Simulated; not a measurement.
**CaMg2PN (built on the sites of a database entry of CaMg2N2): from the cell to its phonons**

Task: relax CaMg2PN (built on the sites of a database entry of CaMg2N2), then find its harmonic phonons.

Main program and level: unnamed code; DFT PBEsol, scalar-relativistic, plane waves, norm-conserving pseudopotentials.

The structure was built from a prototype and need not be the compound's stable phase.

### Step 1. The structure

The structure is trigonal, space group P3m1 (No. 156). Conventional cell: a = 3.604 Å, b = 3.604 Å, c = 6.174 Å, α = 90.00°, β = 90.00°, γ = 120.00°. Nearest to Ca lie 3 N at 2.66 Å and 3 P at 2.66 Å. Mg has 3 N at 2.16 Å and 1 P at 2.30 Å nearest. Mg has 3 P at 2.16 Å and 1 N at 2.30 Å nearest. P has 4 Mg at 2.16 to 2.30 Å and 3 Ca at 2.66 Å nearest. Nearest to N lie 4 Mg at 2.16 to 2.30 Å and 3 Ca at 2.66 Å. Farther neighbours and most contacts between anions are not listed.

### Step 2. Rough relaxation

The start is far from rest, so a relaxation with loose tolerances brings it close first.

The input, input.yaml:

```yaml
crystal:
  lattice:
    - [3.60432, 0.0, 0.0]
    - [-1.80216, 3.12143, 0.0]
    - [0.0, 0.0, 6.17441]
  atoms:
    - { symbol: Ca, position: [0.0, 0.0, 0.5] }
    - { symbol: Mg, position: [0.33333333, 0.66666667, 0.8599052] }
    - { symbol: Mg, position: [0.66666667, 0.33333333, 0.1400948] }
    - { symbol: P, position: [0.33333333, 0.66666667, 0.23250568] }
    - { symbol: "N", position: [0.66666667, 0.33333333, 0.76749432] }
kpoints:
  mp_grid: { grid: [6, 6, 4] }
hamiltonian:
  xc: pbesol
  pseudopotentials: { kind: nc }
scf:
  occupations: { method: gaussian, width: 0.1 }
output:
  forces: true
  stress: true
  eigenvalues: true
relax:
  adjacent_minimum: "off"
  f_tol: 0.05
  max_steps: 80
  cell: { stress_tol: 0.5 }
```

On the command line:

```bash
$ dft run input.yaml --threads 8 --pin off --max-ram 14336MiB --backend cpu --events-out ev --progress --plain --runs-dir out
```

Numbers of over 12 decimals in the logs are rounded to 6 here.

Output:

```text
The last accepted step is kept in <dir> (removed where the run ends without a failure and the disk answers)
Engine: dft, aarch64-unknown-linux-gnu
Pseudopotentials: kind: nc
Pseudopotential: Ca, nc, valence charge 10, recommended cutoff 925.187132 eV (normal), Ca.nc.paw (PseudoDojo's, or run here from an input of PseudoDojo's: the run reads no file of this project's for it)
[...]
cell:  # Å, volume = 84.9834 Å³
    - [3.895655, 0, 0]
    - [-1.947828, 3.373736, 0]
    - [0, 0, 6.466100]
  atoms:
    - { symbol: Ca, position: [0, 0, 0.521309] }
    - { symbol: Mg, position: [0.333333, 0.666667, 0.839925] }
    - { symbol: Mg, position: [0.666667, 0.333333, 0.106814] }
    - { symbol: P, position: [0.333333, 0.666667, 0.258843] }
    - { symbol: N, position: [0.666667, 0.333333, 0.773110] }
[key lines of the parts left out:]
SCF converged after 5 iterations
Free energy (F): -4752.551244 eV
Fermi energy:    7.778055 eV
P = ⅓ Tr σ = -0.0385 GPa (-0.385 kbar)
```

Elapsed: 22 s, on 8 threads of Arm Neoverse V2, shared host; peak memory 0.83 GiB; 2.7 min of CPU time.

The steps of the relaxation:

```
step  energy less that of the first step (eV)  largest force component (eV/Å)  pressure (GPa)  volume (Å³)
   1                                   0.0000                          3.2456           29.67        69.47
   2                                  -1.5179                          2.2383           12.28        76.12
   3                                  -1.9527                          0.9559            2.55        82.19
   4                                  -2.0222                          0.3329           -0.52        84.44
   5                                  -2.0336                          0.1836           -0.01        83.83
   6                                  -2.0358                          0.0997           -0.03        84.03
   7                                  -2.0365                          0.0177           -0.04        84.02
  8*                                  -2.0664                          0.0162            0.87        84.02
   9                                  -2.0685                          0.0504            0.27        84.73
  10                                  -2.0689                          0.0153           -0.04        84.98
 11*                                  -2.0690                          0.0154           -0.04        84.98
```

Relaxation steps marked * repeat the geometry before them on a plane-wave basis chosen anew for their cell, so energy and pressure can jump there.

The run keeps the 6 symmetry operations that it works with, so distortions that break them were not tested.

```
conventional cell, symmetrised  before  after   change
                         a (Å)   3.604  3.896   +8.1 %
                         b (Å)   3.604  3.896   +8.1 %
                         c (Å)   6.174  6.466   +4.7 %
              volume (Å³/atom)   13.89  17.00  +22.3 %
```

The atoms that moved most (Å, as changes of fractional coordinates times the final cell):

```
atom     dx     dy      dz  length
 Mg3  0.000  0.000  -0.215   0.215
  P4  0.000  0.000   0.170   0.170
 Ca1  0.000  0.000   0.138   0.138
 Mg2  0.000  0.000  -0.129   0.129
  N5  0.000  0.000   0.036   0.036
```

The relaxed structure:

```
Ca Mg P N
1.0
     3.89566    0.00000    0.00000
    -1.94783    3.37374    0.00000
     0.00000    0.00000    6.46610
Ca Mg P N
1 2 1 1
Direct
  0.00000 0.00000 0.52131
  0.33333 0.66667 0.83993
  0.66667 0.33333 0.10681
  0.33333 0.66667 0.25884
  0.66667 0.33333 0.77311
```

A gap read on the k-mesh alone can miss the band edges.

Numbers from this step:

```yaml
pressure: -0.03851 GPa
volume_per_atom: 17.00 Å³
gap_on_the_k_mesh: 0.7748 eV
direct_gap_on_mesh: 0.7748 eV
```

In this step the volume went from 13.89 to 17.00 Å³/atom.

### Step 3. Bringing the structure to rest

The cell and atoms are relaxed, since residual forces and stress would shift the frequencies.

The input, input.yaml:

```yaml
crystal:
  lattice:
    - [3.8956550893, 0.0, 0.0]
    - [-1.9478275446, 3.3737362717, 0.0]
    - [0.0, 0.0, 6.4660995634]
  atoms:
    - { symbol: Ca, position: [0.0, 0.0, 0.5213087464] }
    - { symbol: Mg, position: [0.3333333333, 0.6666666667, 0.8399250375] }
    - { symbol: Mg, position: [0.6666666667, 0.3333333333, 0.1068135573] }
    - { symbol: P, position: [0.3333333333, 0.6666666667, 0.25884301] }
    - { symbol: "N", position: [0.6666666667, 0.3333333333, 0.7731096487] }
kpoints:
  mp_grid: { grid: [9, 9, 4] }
hamiltonian:
  xc: pbesol
  pseudopotentials: { kind: nc }
scf:
  occupations: { method: gaussian, width: 0.02 }
output:
  forces: true
  stress: true
  eigenvalues: true
  write_density: true
  write_potential: true
  elf: true
  volumetric_format: npy
relax:
  adjacent_minimum: "off"
  f_tol: 0.005
  max_steps: 80
  cell: { stress_tol: 0.05 }
```

Output:

```text
[...]
Crystal: 5 atoms, lattice volume = 84.983 Å³
Basis set: ecut = 1142.878222 eV, 7523 PW (Γ), exchange–correlation on 90×90×144 points (8 copies of the dense FFT grid, shifted against one another)
Bands: 25, of which v1, the nominal top of the filled ones, is band 20 counted from 1 (19 counted from 0)
Symmetry: 6 space group operations
[...]
k-points: 43 of 324 (time reversal used)
[...]
SCF iter   1: F=—  HF=-4753.869379 eV  |F-HF|=—  |Δ(HF+E_count)|=         —  Δρ=5.08e-2  dr2=4.85e0  ethr=3.10e-3  ⟨swp⟩=11.0  Hψ=7457  notcnv=0
[...]
SCF iter   9: F=-4752.555939 eV  HF=-4752.555939 eV  |F-HF|=3.10e-9  |Δ(HF+E_count)|=   5.58e-8  Δρ=5.30e-6  dr2=2.16e-8  ethr=2.50e-10  ⟨swp⟩=20.8  Hψ=9749  notcnv=0
SCF 1 converged in 9 iterations: F = -4752.555939 eV  dr2 = 2.16e-8
relax step   1: F+E_penalty+E_count = -4752.55593921 eV  Δ(F+E_penalty+E_count) = +0.000e0 eV  max|allowed force component| = 9.746e-3 eV/Å  Δτ_max = 0.0000 Å  P = -0.052 GPa  Ω = 84.983 Å³  (9 SCF iters, dr2 threshold 1.00e-7 eV, accepted)
Crystal: 5 atoms, lattice volume = 84.979 Å³
Basis set: ecut = 1142.878222 eV, 7499 PW (Γ), exchange–correlation on 90×90×144 points (8 copies of the dense FFT grid, shifted against one another)
[...]
SCF iter   5: F=-4752.555935 eV  HF=-4752.555935 eV  |F-HF|=7.15e-10  |Δ(HF+E_count)|=   4.32e-8  Δρ=4.83e-6  dr2=1.23e-8  ethr=3.14e-11  ⟨swp⟩=9.3  Hψ=7789  notcnv=0
SCF 2 converged in 5 iterations: F = -4752.555935 eV  dr2 = 1.23e-8
relax step   2: F+E_penalty+E_count = -4752.55593488 eV  Δ(F+E_penalty+E_count) = +4.328e-6 eV  max|allowed force component| = 2.114e-2 eV/Å  Δτ_max = 0.0034 Å  P = -0.013 GPa  Ω = 84.979 Å³  energy of the carried Pulay correction = +6.246e-7 eV  (5 SCF iters, dr2 threshold 1.26e-8 eV, rejected (line search))
Crystal: 5 atoms, lattice volume = 84.955 Å³
[...]
SCF iter   7: F=-4752.555971 eV  HF=-4752.555971 eV  |F-HF|=9.09e-13  |Δ(HF+E_count)|=  6.37e-12  Δρ=8.85e-8  dr2=8.47e-12  ethr=1.00e-12  ⟨swp⟩=7.9  Hψ=5466  notcnv=0
SCF 3 converged in 7 iterations: F = -4752.555971 eV  dr2 = 8.47e-12
relax step   3: F+E_penalty+E_count = -4752.55597143 eV  Δ(F+E_penalty+E_count) = -3.222e-5 eV  max|allowed force component| = 4.017e-3 eV/Å  Δτ_max = 0.0013 Å  P = -0.008 GPa  Ω = 84.955 Å³  energy of the carried Pulay correction = +3.674e-6 eV  (7 SCF iters, accepted)
[...]
SCF iter   9: F=-4752.555968 eV  HF=-4752.555968 eV  |F-HF|=3.73e-11  |Δ(HF+E_count)|=  1.55e-11  Δρ=2.94e-7  dr2=4.95e-11  ethr=1.00e-12  ⟨swp⟩=6.6  Hψ=5028  notcnv=0
SCF 4 converged in 9 iterations: F = -4752.555968 eV  dr2 = 4.95e-11
relax step   4: F+E_penalty+E_count = -4752.55596778 eV  Δ(F+E_penalty+E_count) = +3.657e-6 eV  max|allowed force component| = 4.020e-3 eV/Å  Δτ_max = 0.0000 Å  P = -0.008 GPa  Ω = 84.955 Å³  stress off target by 1.02e-2 GPa  SCF on the basis re-selected at this cell (its energy is not comparable with the rows above)  (9 SCF iters)
basis re-selected at this cell: Δ(F+E_penalty+E_count) = +3.657e-6 eV, ΔP = -0.000 GPa vs the last step (what re-selecting the basis moved, of the pressure what is left beyond the Pulay correction that the steps carried, after the strain that the cell walked since its last selection, with what the two solves' SCF thresholds leave and, on support functions, any second-order correction that the steps lacked; it is no m [...]
SCF converged after 9 iterations
Free energy (F): -4752.555968 eV
[...]
Internal energy: -4752.555968 eV  (E = F + TS)
E sigma→0 (E₀):  -4752.555968 eV
Fermi energy:    7.777156 eV
[...]
--- Forces (eV/Å), atoms counted from 1 ---
  atom   1  Ca     0.00000000    -0.00000000    -0.00136463
  atom   2  Mg    -0.00000000     0.00000000     0.00020336
  atom   3  Mg     0.00000000    -0.00000000     0.00401106
  atom   4  P     -0.00000000     0.00000000    -0.00099132
  atom   5  N      0.00000000    -0.00000000    -0.00190223
  max |Σ_I F_I| component: 4.38e-5 eV/Å
--- Stress (GPa, compression-positive) ---
       -0.010239       0.000000       0.000000
        0.000000      -0.010239      -0.000000
        0.000000      -0.000000      -0.002559
  P = ⅓ Tr σ = -0.0077 GPa (-0.077 kbar)
--- Band table (eV; the first three rows and the last of 43) ---
  k-point 0: bands = [... 16 lower, 5.8276, 6.8822, 7.3873, 7.3873, 8.1666, 10.6678, 11.1464, 11.1464, ... 1 higher]
  k-point 1: bands = [... 16 lower, 5.8585, 5.8989, 7.3113, 7.3113, 9.0414, 10.7036, 11.0456, 11.0456, ... 1 higher]
  k-point 2: bands = [... 16 lower, 5.8919, 5.8919, 7.2348, 7.2348, 9.6450, 10.7771, 10.9562, 10.9562, ... 1 higher]
  k-point 42: bands = [... 16 lower, 4.3068, 4.8093, 5.8747, 6.0617, 10.1675, 10.6670, 11.1056, 12.1043, ... 1 higher]
--- Relaxed structure (3 steps of the walk, 2 accepted, 1 SCFs on fresh bases) ---
[...]
cell:  # Å, volume = 84.9551 Å³
    - [3.894199, -2.8856739936748345e-11, 0]
    - [-1.947100, 3.372475, 0]
    - [0, 0.0, 6.468782]
  atoms:
    - { symbol: Ca, position: [0, 0, 0.521132] }
    - { symbol: Mg, position: [0.333333, 0.666667, 0.840082] }
    - { symbol: Mg, position: [0.666667, 0.333333, 0.106730] }
    - { symbol: P, position: [0.333333, 0.666667, 0.258738] }
    - { symbol: N, position: [0.666667, 0.333333, 0.773317] }
```

Wall time 18 s (8 threads); peak memory 0.92 GiB.

Little changed from the start: no atom moved by 0.005 Å and no cell edge by 0.1 %.

Numbers from this step:

```
pressure           : -0.007679 GPa
gap on the k-mesh  : 0.7793 eV
volume per atom    : 16.99 Å³
direct gap on mesh : 0.7793 eV
```

ELF in the ac plane at fractional y = 0.333, with atoms of Mg and N within 0.2 Å of it. It is the smooth field of the valence electrons, not physical close to the nuclei.

Ten even steps from '0' (0.04) to '9' (0.83), each cell a mean:
```
11111232212232
20001357788764
30002579999986
41002689978997
41013799613998
52014799725998
41013689989997
10001369999975
00000137888752
00000003455310
00110000121100
00100000000000
01110000000000
33333321000122
67777642101235
88998763101257
99999862000147
99999740010026
88988611687204
78887404989702
56766205958801
34543102899400
22322100132001
```
Columns run along a (3.9 Å), rows up along c (6.5 Å). Atoms in or near the plane, at fractional coordinates: Mg at (0.67, 0.11), N at (0.67, 0.77).

Valence density in the ac plane at fractional y = 0.333, with atoms of Mg and N within 0.2 Å of it. It is the smooth field of the valence electrons, not physical close to the nuclei.

Ten steps, logarithmic in the rise over the least value, from '0' (0 e/Å³) to '9' (20 e/Å³), each cell a mean:
```
00000011111110
00000111222211
10000112344321
10001123555421
10001124555532
10001124555532
10001123455421
00000112333211
00000011111111
01110000111000
11111000000000
11111000000000
11111000000000
11111100000000
11111110000001
11211110000011
12221111111111
11221111122111
11111112576311
11111114899621
01111115999621
00000013687410
00000001344210
```
Columns run along a (3.9 Å), rows up along c (6.5 Å). Atoms in or near the plane, at fractional coordinates: Mg at (0.67, 0.11), N at (0.67, 0.77).

Electrostatic potential energy in the ac plane at fractional y = 0.333, with atoms of Mg and N within 0.2 Å of it. With pseudopotentials it is smooth inside the atoms' cores, unlike the true potential.

Values in eV, 23 rows by 14 columns, each cell a mean:
```
  8   8   8   8   8   8   7   5   3   2   3   5   7   8
  8   7   6   7   7   8   9   8   7   6   6   8   9   9
  8   6   5   5   7   9   9   7   2  -4  -1   5   9   9
  8   6   5   5   7   9   9   0 -20 -38 -30  -6   7   9
  8   6   5   6   7   9   8  -9 -42 -55 -52 -20   5   9
  8   7   6   6   8   9   8  -7 -38 -55 -49 -17   6   9
  9   7   6   7   8  10  10   3 -13 -28 -20  -2   8  10
  8   7   6   6   7   9  10  10   7   5   6   9  10  10
  7   5   5   5   6   9  10  11  11  10  11  11  11   9
  6   4   3   3   5   7   9  11  11  11  11  11  10   8
  5   3   2   3   5   7   9  10  11  11  11  11   9   8
  6   4   3   4   5   7   9  10  11  11  11  10   9   8
  7   6   5   5   7   8   9  10  11  11  11  10  10   8
  8   7   6   7   8   9  10  10  11  11  11  10  10   9
  9   8   7   7   8   9  10  10  10  10  10  10  10  10
  9   7   7   7   8   9  10   9   9   8   8   9  10  10
  8   7   6   7   8   9   8   6   4   3   4   6   8   9
  8   8   7   7   8   8   6   2  -3  -6  -5   0   5   7
  8   8   8   8   8   7   3  -7 -21 -33 -27 -12   0   6
  8   9  10   9   9   6   0 -17 -45 -56 -52 -27  -4   4
  8  10  10  10   9   6   0 -20 -48 -56 -55 -30  -5   3
  8   9  10  10   9   6   2 -11 -32 -45 -39 -17  -2   4
  8   9   9   9   8   7   4  -2  -9 -15 -12  -4   3   6
```
Columns run along a (3.9 Å; values clipped at the 3rd and 97th percentile), rows up along c (6.5 Å). Atoms in or near the plane, at fractional coordinates: Mg at (0.67, 0.11), N at (0.67, 0.77).

In this step the volume went from 17.00 to 16.99 Å³/atom.

### Step 4. Tight relaxation

Phonons need a cell at rest on their own settings, so the relaxation is repeated with tight tolerances on forces and stress, using the mesh and the filling of the phonon run that follows.

The input, input.yaml:

```yaml
crystal:
  lattice:
    - [3.8941991653, 0.0, 0.0]
    - [-1.9470995826, 3.3724754046, 0.0]
    - [0.0, 0.0, 6.4687819553]
  atoms:
    - { symbol: Ca, position: [0.0, 0.0, 0.5211319505] }
    - { symbol: Mg, position: [0.3333333333, 0.6666666667, 0.8400820961] }
    - { symbol: Mg, position: [0.6666666667, 0.3333333333, 0.1067304055] }
    - { symbol: P, position: [0.3333333333, 0.6666666667, 0.2587383814] }
    - { symbol: "N", position: [0.6666666667, 0.3333333333, 0.7733171665] }
kpoints:
  mp_grid: { grid: [9, 9, 4] }
hamiltonian:
  xc: pbesol
  pseudopotentials: { kind: nc }
scf:
  occupations: { method: fixed }
output:
  forces: true
  stress: true
  eigenvalues: true
relax:
  adjacent_minimum: "off"
  f_tol: 0.001
  max_steps: 60
  cell: { stress_tol: 0.01 }
```

Output:

```text
[...]
Crystal: 5 atoms, lattice volume = 84.955 Å³
Basis set: ecut = 1142.878222 eV, 7499 PW (Γ), exchange–correlation on 90×90×144 points (8 copies of the dense FFT grid, shifted against one another)
Bands: 25, of which v1, the nominal top of the filled ones, is band 20 counted from 1 (19 counted from 0)
Symmetry: 6 space group operations
[...]
cell:  # Å, volume = 84.9459 Å³
    - [3.894014, -2.886615122016246e-11, 0]
    - [-1.947007, 3.372315, 0]
    - [0, 0, 6.468696]
  atoms:
    - { symbol: Ca, position: [0, 0, 0.521115] }
    - { symbol: Mg, position: [0.333333, 0.666667, 0.840077] }
    - { symbol: Mg, position: [0.666667, 0.333333, 0.106776] }
    - { symbol: P, position: [0.333333, 0.666667, 0.258738] }
    - { symbol: N, position: [0.666667, 0.333333, 0.773293] }
[key lines of the parts left out:]
SCF converged after 10 iterations
Free energy (F): -4752.555969 eV
Fermi energy:    7.387905 eV
P = ⅓ Tr σ = 0.0005 GPa (0.005 kbar)
```

Elapsed: 22 s, on 8 threads; peak memory 0.93 GiB.

Little changed from the start: no atom moved by 0.005 Å and no cell edge by 0.1 %.

Numbers from this step:

```
pressure           : 4.88e-4 GPa
gap on the k-mesh  : 0.7806 eV
direct gap on mesh : 0.7806 eV
```

The largest force component left is 0.56 meV/Å and the pressure is 0.000 GPa, within the tolerances set. The cell now holds 16.99 Å³/atom.

(Part 1 of 3 ends here.)

[Logs are printed without paths, hosts, clocks, repeated set-up lines and the standing remarks that a program may print on its own settings, such as how far it seeks lower states.]

[Hosts, paths, dates, database ids (printed as entryN), source tags and the programs' standing remarks are cut or masked in the printed files.]
